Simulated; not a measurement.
## AlN: polytypes and their gaps

Polytypes differ only in how the bilayers stack. How do gap and energy follow the share h of hexagonal layers?

Calculated with an electronic-structure code, PBEsol, PAW files of the set soft_1, cutoff 600 eV, Fermi–Dirac smearing 0.02 eV, k-mesh 13×13×13, no spin polarisation, no spin-orbit coupling in one row; meshes follow the cell at fixed spacing.

```
polytype       h  atoms  space group  in-plane a (Å)  gap (eV)  lowest empty level  energy above the first row (meV a formula unit)
      3C       0      2        F-43m          3.0952     3.191     off Γ, indirect                                              0.0
      8H    0.25     16       P6_3mc          3.0989     3.513     off Γ, indirect                                            −10.3
      6H  0.3333     12       P6_3mc          3.1002     3.690     off Γ, indirect                                            −13.9
     15R     0.4     10          R3m          3.1013     3.711     off Γ, indirect                                            −16.8
      9R  0.6667      6          R3m          3.1062     4.083                at Γ                                            −28.5
      2H       1      4       P6_3mc          3.1136     4.097                at Γ                                            −44.6
```

**Question.** Estimate the gap at h = 0.5, a row left out above.

The gap is fitted as a line in h, over the rows below it, so this extrapolates. Rows of larger h or with the lowest empty level of another kind are set aside; among the rest its place may still shift.

A straight line through the 4 rows: the means are 0.2458 for h and 3.5263 for the gap, Σ(Δx)² = 0.09187 and ΣΔxΔy = 0.1252, so the slope is 0.1252/0.09187 = 1.3624 and the intercept 3.5263 − (1.3624)(0.2458) = 3.1913.

The line gives 3.873 eV. The run itself gives 3.902 eV, so the estimate misses by 0.029 eV; the fitted rows themselves lie up to 0.045 eV off the law.

With the withheld row included, the lowest energy is at h = 1, and all rows lie within 44.6 meV a formula unit; the meshes differ from cell to cell, so differences of a meV or two aren't resolved. Semilocal functionals give gaps that are too small, and the error differs from valley to valley, so the order of close valleys can be wrong too.

Measured cost of this study's runs, whether or not they are used above (cell relaxation and bands, PBEsol, AlN, cutoff 600 eV), on shared hosts:

| atoms | k-mesh | hardware | wall time |
| --- | --- | --- | --- |
| 2 | 13×13×13 | 4 threads of Arm Neoverse N1 | 8.4 s |
| 16 | 12×12×2 | 4 threads of Arm Neoverse V2 | 74 s |
| 12 | 12×12×3 | 4 threads of Arm Neoverse V1 | 47 s |
| 10 | 12×12×12 | 4 threads of Arm Neoverse V1 | 2.3 min |
| 8 | 12×12×4 | 4 threads of Arm Neoverse V2 | 27 s |
| 6 | 12×12×12 | 4 threads of Arm Neoverse N1 | 90 s |
| 4 | 12×12×7 | 4 threads of Arm Neoverse V1 | 12 s |

[Logs are printed without paths, hosts, clocks, repeated set-up lines and the standing remarks that a program may print on its own settings, such as how far it seeks lower states.]
